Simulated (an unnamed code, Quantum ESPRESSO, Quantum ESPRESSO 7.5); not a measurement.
# Ballistic transmission: Pd(111) with one reversed stacking step (an intrinsic fault)

Wanted: the transmission near the Fermi level and the conductance of this junction: Pd(111) with one reversed stacking step (an intrinsic fault).

Method: plane-wave DFT, PBE, GBRV ultrasoft pseudopotentials (cross-check by the unnamed code with PAW datasets), in Quantum ESPRESSO 7.5.

### Step 1. The starting structure

The cell holds 20 atoms: 20 Pd. Cell: a = 2.786 Å, b = 2.786 Å, c = 45.495 Å, α = 90.0°, β = 90.0°, γ = 60.0°. It derives from Pd. Regions: left lead, 9 atoms (9 Pd); channel, 2 atoms (2 Pd); right lead, 9 atoms (9 Pd). The structure is stacked along c, and the current runs across the ab planes.

### Step 2. Self-consistent run

One periodic cell holds a stretch of lead, the junction and more lead; the atoms stay as built.

scf.in reads:

```
&control
  prefix = 'scf'
  outdir = './out'
  pseudo_dir = './pseudo'
  calculation = 'scf'
  tprnfor = .true.
/
&system
  ibrav = 0
  nat = 20
  ntyp = 1
  ecutwfc = 40
  ecutrho = 200
  occupations = 'smearing'
  smearing = 'mv'
  degauss = 0.01
/
&electrons
  conv_thr = 1e-07
  mixing_beta = 0.25
  electron_maxstep = 120
  mixing_mode = 'local-TF'
/
ATOMIC_SPECIES
  Pd  106.4200  pd_pbe_v1.4.uspp.F.UPF
CELL_PARAMETERS angstrom
  2.78600071787500 0.00000000000000 0.00000000000000
  1.39300035893750 2.41274739664143 0.00000000000000
  0.00000000000000 0.00000000000000 45.49520121214251
ATOMIC_POSITIONS crystal
  Pd  0.000000000000 0.000000000000 0.000000000000
  Pd  0.333333333000 0.333333333000 0.050000000000
  Pd  0.666666667000 0.666666667000 0.100000000000
  Pd  0.000000000000 0.000000000000 0.150000000000
  Pd  0.333333333000 0.333333333000 0.200000000000
  Pd  0.666666667000 0.666666667000 0.250000000000
  Pd  0.000000000000 0.000000000000 0.300000000000
  Pd  0.333333333000 0.333333333000 0.350000000000
  Pd  0.666666667000 0.666666667000 0.400000000000
  Pd  0.333333333000 0.333333333000 0.450000000000
  Pd  0.666666667000 0.666666667000 0.500000000000
  Pd  0.000000000000 0.000000000000 0.550000000000
  Pd  0.333333333000 0.333333333000 0.600000000000
  Pd  0.666666667000 0.666666667000 0.650000000000
  Pd  0.000000000000 0.000000000000 0.700000000000
  Pd  0.333333333000 0.333333333000 0.750000000000
  Pd  0.666666667000 0.666666667000 0.800000000000
  Pd  0.000000000000 0.000000000000 0.850000000000
  Pd  0.333333333000 0.333333333000 0.900000000000
  Pd  0.666666667000 0.666666667000 0.950000000000
K_POINTS automatic
  10 10 1 0 0 0
```

Run with:

```bash
OMP_NUM_THREADS=1 mpirun -n 4 pw.x -nk 4 -in scf.in > scf.out
```

Output:

```text
Program PWSCF v.7.5 starts
[citation notice left out]

     Parallel version (MPI & OpenMP), running on       4 processor cores
     Number of MPI processes:                 4
     Threads/MPI process:                     1

     MPI processes distributed on     1 nodes
[...]
Current dimensions of program PWSCF are:
     Max number of different atomic species (ntypx) = 10
     Max number of k-points (npk) =  40000
     Max angular momentum in pseudopotentials (lmaxx) =  4
     Message from routine setup:
     using ibrav=0 with symmetry is DISCOURAGED, use correct ibrav instead

     K-points division:     npool     =       4
     Subspace diagonalization in iterative solution of the eigenvalue problem:
     a serial algorithm will be used

     G-vector sticks info
     --------------------
     sticks:   dense  smooth     PW     G-vecs:    dense   smooth      PW
     Sum         379     313     97                98589    70727   12737

     Using Slab Decomposition

     bravais-lattice index     =            0
     lattice parameter (alat)  =       5.2648  a.u.
     unit-cell volume          =    2063.7414 (a.u.)^3
     number of atoms/cell      =           20
     number of atomic types    =            1
     number of electrons       =       320.00
     number of Kohn-Sham states=          192
     kinetic-energy cutoff     =      40.0000  Ry
     charge density cutoff     =     200.0000  Ry
     scf convergence threshold =      1.0E-07
     mixing beta               =       0.2500
     number of iterations used =            8  local-TF  mixing
     Exchange-correlation=  SLA  PW   PBX  PBC
                           (   1   4   3   4   0   0   0)

     celldm(1)=   5.264778  celldm(2)=   0.000000  celldm(3)=   0.000000
     celldm(4)=   0.000000  celldm(5)=   0.000000  celldm(6)=   0.000000

     crystal axes: (cart. coord. in units of alat)
               a(1) = (   1.000000   0.000000   0.000000 )
               a(2) = (   0.500000   0.866025   0.000000 )
               a(3) = (   0.000000   0.000000  16.329932 )

     reciprocal axes: (cart. coord. in units 2 pi/alat)
               b(1) = (  1.000000 -0.577350  0.000000 )
               b(2) = (  0.000000  1.154701  0.000000 )
               b(3) = (  0.000000  0.000000  0.061237 )

     PseudoPot. # 1 for Pd read from file:
     ./pseudo/pd_pbe_v1.4.uspp.F.UPF
     Pseudo is Ultrasoft + core correction, Zval = 16.0
     Generated by new atomic code, or converted to UPF format
     Using radial grid of  887 points,  6 beta functions with:
                l(1) =   0
                l(2) =   0
                l(3) =   1
                l(4) =   1
                l(5) =   2
                l(6) =   2
     Q(r) pseudized with  8 coefficients,  rinner =    1.130   1.130   1.130
                                                       1.130   1.130

     atomic species   valence    mass     pseudopotential
     Pd               16.00   106.42000     Pd( 1.00)

      6 Sym. Ops. (no inversion) found

   Cartesian axes

     site n.     atom                  positions (alat units)
         1        Pd     tau(   1) = (   0.0000000   0.0000000   0.0000000  )
         2        Pd     tau(   2) = (   0.5000000   0.2886751   0.8164966  )
         3        Pd     tau(   3) = (   1.0000000   0.5773503   1.6329932  )
         4        Pd     tau(   4) = (   0.0000000   0.0000000   2.4494897  )
         5        Pd     tau(   5) = (   0.5000000   0.2886751   3.2659863  )
         6        Pd     tau(   6) = (   1.0000000   0.5773503   4.0824829  )
         7        Pd     tau(   7) = (   0.0000000   0.0000000   4.8989795  )
         8        Pd     tau(   8) = (   0.5000000   0.2886751   5.7154761  )
         9        Pd     tau(   9) = (   1.0000000   0.5773503   6.5319726  )
        10        Pd     tau(  10) = (   0.5000000   0.2886751   7.3484692  )
        11        Pd     tau(  11) = (   1.0000000   0.5773503   8.1649658  )
        12        Pd     tau(  12) = (   0.0000000   0.0000000   8.9814624  )
        13        Pd     tau(  13) = (   0.5000000   0.2886751   9.7979590  )
        14        Pd     tau(  14) = (   1.0000000   0.5773503  10.6144556  )
        15        Pd     tau(  15) = (   0.0000000   0.0000000  11.4309521  )
        16        Pd     tau(  16) = (   0.5000000   0.2886751  12.2474487  )
        17        Pd     tau(  17) = (   1.0000000   0.5773503  13.0639453  )
        18        Pd     tau(  18) = (   0.0000000   0.0000000  13.8804419  )
        19        Pd     tau(  19) = (   0.5000000   0.2886751  14.6969385  )
        20        Pd     tau(  20) = (   1.0000000   0.5773503  15.5134350  )

     number of k points=    14  Marzari-Vanderbilt smearing, width (Ry)=  0.0100
                       cart. coord. in units 2pi/alat
        k(    1) = (   0.0000000   0.0000000   0.0000000), wk =   0.0200000
        k(    2) = (   0.0000000   0.1154701   0.0000000), wk =   0.1200000
        k(    3) = (   0.0000000   0.2309401   0.0000000), wk =   0.1200000
        k(    4) = (   0.0000000   0.3464102   0.0000000), wk =   0.1200000
        k(    5) = (   0.0000000   0.4618802   0.0000000), wk =   0.1200000
        k(    6) = (   0.0000000  -0.5773503   0.0000000), wk =   0.0600000
        k(    7) = (   0.1000000   0.1732051   0.0000000), wk =   0.1200000
        k(    8) = (   0.1000000   0.2886751   0.0000000), wk =   0.2400000
        k(    9) = (   0.1000000   0.4041452   0.0000000), wk =   0.2400000
        k(   10) = (   0.1000000  -0.6350853   0.0000000), wk =   0.2400000
[...]
k(   14) = (   0.3000000  -0.6350853   0.0000000), wk =   0.1200000

     Dense  grid:    98589 G-vectors     FFT dimensions: (  24,  24, 400)

     Smooth grid:    70727 G-vectors     FFT dimensions: (  24,  24, 360)

     Estimated max dynamical RAM per process >     398.08 MB

     Estimated total dynamical RAM >       1.48 GB

     Initial potential from superposition of free atoms

     starting charge     309.9999, renormalised to     320.0000

     negative rho (up, down):  1.618E+00 0.000E+00
     Starting wfcs are  240 randomized atomic wfcs

     total cpu time spent up to now is        8.5 secs

     per-process dynamical memory:   237.5 Mb

     Self-consistent Calculation

     iteration #  1     ecut=    40.00 Ry     beta= 0.25
     Davidson diagonalization with overlap
     ethr =  1.00E-02,  avg # of iterations =  3.0

     negative rho (up, down):  1.574E+00 0.000E+00

     total cpu time spent up to now is       32.2 secs

     total energy              =   -3976.82608819 Ry
[...]
-31.8502 -31.8475 -31.8458 -31.8456 -31.8434 -31.8368 -31.8347 -31.8339
   -31.8258 -31.8233 -31.8229 -31.8164 -31.8143 -31.8114 -31.8091 -31.8034
   -31.8004 -31.7955 -31.7936 -31.7922 -31.7913 -31.7867 -31.7851 -31.7832
   -31.7826 -31.7809 -31.7799 -31.7735  12.8452  12.8618  12.9390  12.9652
    13.0776  13.1578  13.1916  13.2516  13.2570  13.2620  13.2688  13.2947
    13.3571  13.4108  13.4541  13.5339  13.5496  13.5861  13.6452  13.7095
    13.7259  13.7869  13.8314  13.9275  13.9357  14.0247  14.0565  14.1861
    14.2802  14.3512  14.4775  14.5632  14.6973  14.7236  14.8762  14.8907
    14.9345  15.0459  15.1009  15.1567  15.2491  15.2748  15.3161  15.3520
    15.3614  15.3715  15.3923  15.3943  15.4201  15.4254  15.4786  15.5087
    15.5125  15.5740  15.6364  15.6675  15.6934  15.7239  15.7498  15.8026
    15.9211  15.9442  16.0020  16.0949  16.1494  16.1904  16.2882  16.3334
    16.4214  16.4403  16.4695  16.5844  16.6165  16.6947  16.7284  16.7595
    16.8015  16.8476  16.8662  16.8710  16.8764  16.9056  16.9208  16.9292
    16.9455  16.9533  16.9612  16.9769  16.9904  16.9998  17.0184  17.0231
    17.0571  17.1068  17.1830  17.1937  17.2565  17.3033  17.3317  17.3751
    17.4339  17.4760  17.5044  17.6739  17.7057  17.8499  17.8603  17.8694
    17.9244  18.1779  18.9621  19.0341  19.9862  20.2229  21.0141  21.6141
    22.1180  23.0998  23.3011  24.2826  25.2177  26.2587  26.5521  27.8411
    28.1204  28.5223  28.6755  28.7261  28.9608  29.1015  29.3630  29.4487

          k = 0.0000 0.4619 0.0000 (  8837 PWs)   bands (ev):

   -32.0822 -32.0806 -32.0758 -32.0719 -32.0708 -32.0679 -32.0662 -32.0618
   -32.0574 -32.0539 -32.0531 -32.0449 -32.0410 -32.0375 -32.0341 -32.0287
   -32.0268 -32.0192 -32.0147 -32.0081 -31.9542 -31.9492 -31.9320 -31.9285
   -31.9069 -31.8989 -31.8882 -31.8760 -31.8753 -31.8753 -31.8728 -31.8696
   -31.8683 -31.8656 -31.8649 -31.8623 -31.8617 -31.8563 -31.8558 -31.8511
   -31.8445 -31.8427 -31.8389 -31.8343 -31.8320 -31.8264 -31.8255 -31.8199
   -31.8147 -31.8124 -31.8090 -31.8068 -31.8050 -31.8011 -31.7985 -31.7973
   -31.7965 -31.7962 -31.7935 -31.7924  12.8675  12.8854  12.9059  12.9256
    12.9348  12.9576  13.0115  13.0583  13.0777  13.0994  13.1505  13.1646
    13.1788  13.2236  13.2461  13.2763  13.2931  13.3435  13.3774  13.3915
    13.4393  13.4449  13.5108  13.5602  13.6130  13.6593  13.7602  13.8719
    14.0328  14.1664  14.2831  14.4691  14.6216  14.6613  14.8558  15.0045
    15.0342  15.1174  15.1484  15.1789  15.1880  15.2101  15.2692  15.3301
    15.3345  15.4281  15.4466  15.4583  15.5558  15.6057  15.6660  15.7091
    15.7308  15.8635  15.9664  16.0384  16.0823  16.1118  16.2397  16.3221
    16.4074  16.4970  16.5870  16.6583  16.7774  16.8540  16.9835  17.0249
    17.0827  17.0999  17.1518  17.3357  17.3870  17.4643  17.4912  17.5029
    17.5118  17.5197  17.5233  17.5493  17.5498  17.5856  17.5929  17.6087
    17.6297  17.6475  17.6637  17.6748  17.6769  17.6889  17.7096  17.7210
    17.7355  17.7437  17.7484  17.7813  17.8142  17.8353  17.9082  17.9620
    17.9713  17.9939  18.2544  18.4788  18.6556  18.7967  18.8756  18.9116
    18.9221  19.1850  19.9597  19.9878  21.0881  21.1086  22.2626  22.3297
    23.4507  23.4979  24.3596  24.4689  25.2527  25.3151  25.4228  25.6146
    25.8915  26.2037  26.3493  26.7603  26.9507  27.2985  27.5491  28.0012

          k = 0.0000-0.5774 0.0000 (  8844 PWs)   bands (ev):

   -32.1070 -32.1054 -32.1005 -32.0957 -32.0897 -32.0874 -32.0849 -32.0821
   -32.0794 -32.0793 -32.0695 -32.0672 -32.0649 -32.0635 -32.0546 -32.0520
   -32.0517 -32.0478 -32.0460 -32.0342 -31.9088 -31.9044 -31.9030 -31.8988
   -31.8988 -31.8959 -31.8907 -31.8875 -31.8874 -31.8839 -31.8838 -31.8825
   -31.8808 -31.8797 -31.8760 -31.8744 -31.8664 -31.8660 -31.8626 -31.8566
   -31.8552 -31.8541 -31.8421 -31.8416 -31.8394 -31.8346 -31.8294 -31.8288
   -31.8203 -31.8182 -31.8167 -31.8129 -31.8084 -31.8082 -31.8048 -31.8032
   -31.8022 -31.8017 -31.8000 -31.7988  12.7472  12.7644  12.8069  12.8194
    12.8510  12.8627  12.9321  12.9347  12.9719  13.0229  13.0270  13.0622
    13.0696  13.1314  13.1445  13.1547  13.1857  13.2592  13.2777  13.3318
    13.3432  13.3782  13.4005  13.4609  13.4616  13.5140  13.5944  13.8328
    13.8585  14.1257  14.2075  14.4689  14.5507  14.7359  14.7635  14.9131
    14.9277  15.0300  15.0607  15.1002  15.1122  15.1635  15.1691  15.3240
    15.3271  15.5593  15.5601  15.5820  15.5820  15.7372  15.7983  15.8193
    15.8739  15.9215  15.9221  16.2679  16.2881  16.3235  16.3236  16.4311
    16.4537  16.7560  16.7562  16.9302  16.9322  17.1269  17.1361  17.1741
    17.1768  17.5175  17.5267  17.5720  17.5722  17.7179  17.7227  17.7355
    17.7655  17.7884  17.8085  17.8129  17.8129  17.8240  17.8255  17.8418
    17.8454  17.8660  17.8710  17.8946  17.9004  17.9265  17.9325  17.9620
    17.9626  17.9931  17.9955  18.0077  18.0501  18.0537  18.0689  18.1000
    19.0316  19.2168  19.5810  19.8523  20.1216  20.4985  20.5971  21.0217
    21.0262  21.2121  21.2692  21.3473  21.3475  21.4034  21.4556  21.5243
    21.5319  21.5731  21.5783  21.9260  24.8969  24.9380  25.0336  25.1257
    25.3344  25.4706  25.8313  26.0054  26.4237  26.5363  26.7403  27.4138

[...]
the Fermi energy is    17.8406 ev

!    total energy              =   -3974.05137668 Ry
     estimated scf accuracy    <       0.00000002 Ry
     smearing contrib. (-TS)   =       0.00203678 Ry
     internal energy E=F+TS    =   -3974.05341346 Ry

     The total energy is F=E-TS. E is the sum of the following terms:
     one-electron contribution =    -923.87089834 Ry
     hartree contribution      =     729.61986606 Ry
     xc contribution           =    -626.98054966 Ry
     ewald contribution        =   -3152.82183152 Ry

     convergence has been achieved in  13 iterations

     negative rho (up, down):  1.638E+00 0.000E+00

     Forces acting on atoms (cartesian axes, Ry/au):

     atom    1 type  1   force =     0.00000000    0.00000000   -0.00007693
     atom    2 type  1   force =     0.00000000    0.00000000   -0.00001664
     atom    3 type  1   force =     0.00000000    0.00000000    0.00011793
     atom    4 type  1   force =     0.00000000    0.00000000   -0.00007877
     atom    5 type  1   force =     0.00000000    0.00000000   -0.00007936
     atom    6 type  1   force =     0.00000000    0.00000000    0.00012101
     atom    7 type  1   force =     0.00000000    0.00000000    0.00019229
     atom    8 type  1   force =     0.00000000    0.00000000   -0.00301888
     atom    9 type  1   force =     0.00000000    0.00000000   -0.00222974
     atom   10 type  1   force =     0.00000000    0.00000000    0.00223125
     atom   11 type  1   force =     0.00000000    0.00000000    0.00301518
     atom   12 type  1   force =     0.00000000    0.00000000   -0.00020320
     atom   13 type  1   force =     0.00000000    0.00000000   -0.00013666
     atom   14 type  1   force =     0.00000000    0.00000000    0.00006486
     atom   15 type  1   force =     0.00000000    0.00000000    0.00007092
     atom   16 type  1   force =     0.00000000    0.00000000   -0.00011598
     atom   17 type  1   force =     0.00000000    0.00000000    0.00002796
     atom   18 type  1   force =     0.00000000    0.00000000    0.00009441
     atom   19 type  1   force =     0.00000000    0.00000000   -0.00007041
     atom   20 type  1   force =     0.00000000    0.00000000    0.00009079

     Total force =     0.005324     Total SCF correction =     0.000584
     SCF correction compared to forces is large: reduce conv_thr to get better values

[...]
=------------------------------------------------------------------------------=
   JOB DONE.
=------------------------------------------------------------------------------=
```

Run time: 4.9 min. Hardware: 4 MPI ranks of Arm Neoverse V2, shared host; peak memory 1.6 GiB; 19 min of CPU time.

Read from the output:

| Property | Result |
| --- | --- |
| free energy | -54069.7235 eV |
| Fermi energy | 17.84 eV |

The program's own clock; routines nest. Time by routine:

```
     routine  wall time (s)  calls
       PWSCF          290.7      1
   electrons          278.6      1
     c_bands          248.8     13
     cegterg          236.6     52
       h_psi          117.7    196
        fftw          74.21  58632
    vloc_psi          68.23    196
      calbec          37.01    264
    sum_band          26.46     13
  add_vuspsi          24.33    196
       s_psi          24.32    196
h_psi:calbec          24.14    196
     cdiaghg          10.24    192
    init_run           8.37      1
```

The run needed 13 iterations to bring the estimated error under 1e-07 Ry; the largest force on any atom, held or free, is 0.08 eV/Å.

(Continued in part 2 of 4.)

[Logs are printed without paths, hosts, clocks, repeated set-up lines and the standing remarks that a program may print on its own settings, such as how far it seeks lower states.]

[Hosts, paths, dates, database ids (printed as entryN), source tags and the programs' standing remarks are cut or masked in the printed files.]

[Maps of the electrostatic potential energy from the unnamed code leave out the sawtooth potential of an applied field or a dipole correction, so their vacuum need not be flat; planar profiles and work functions include it.]
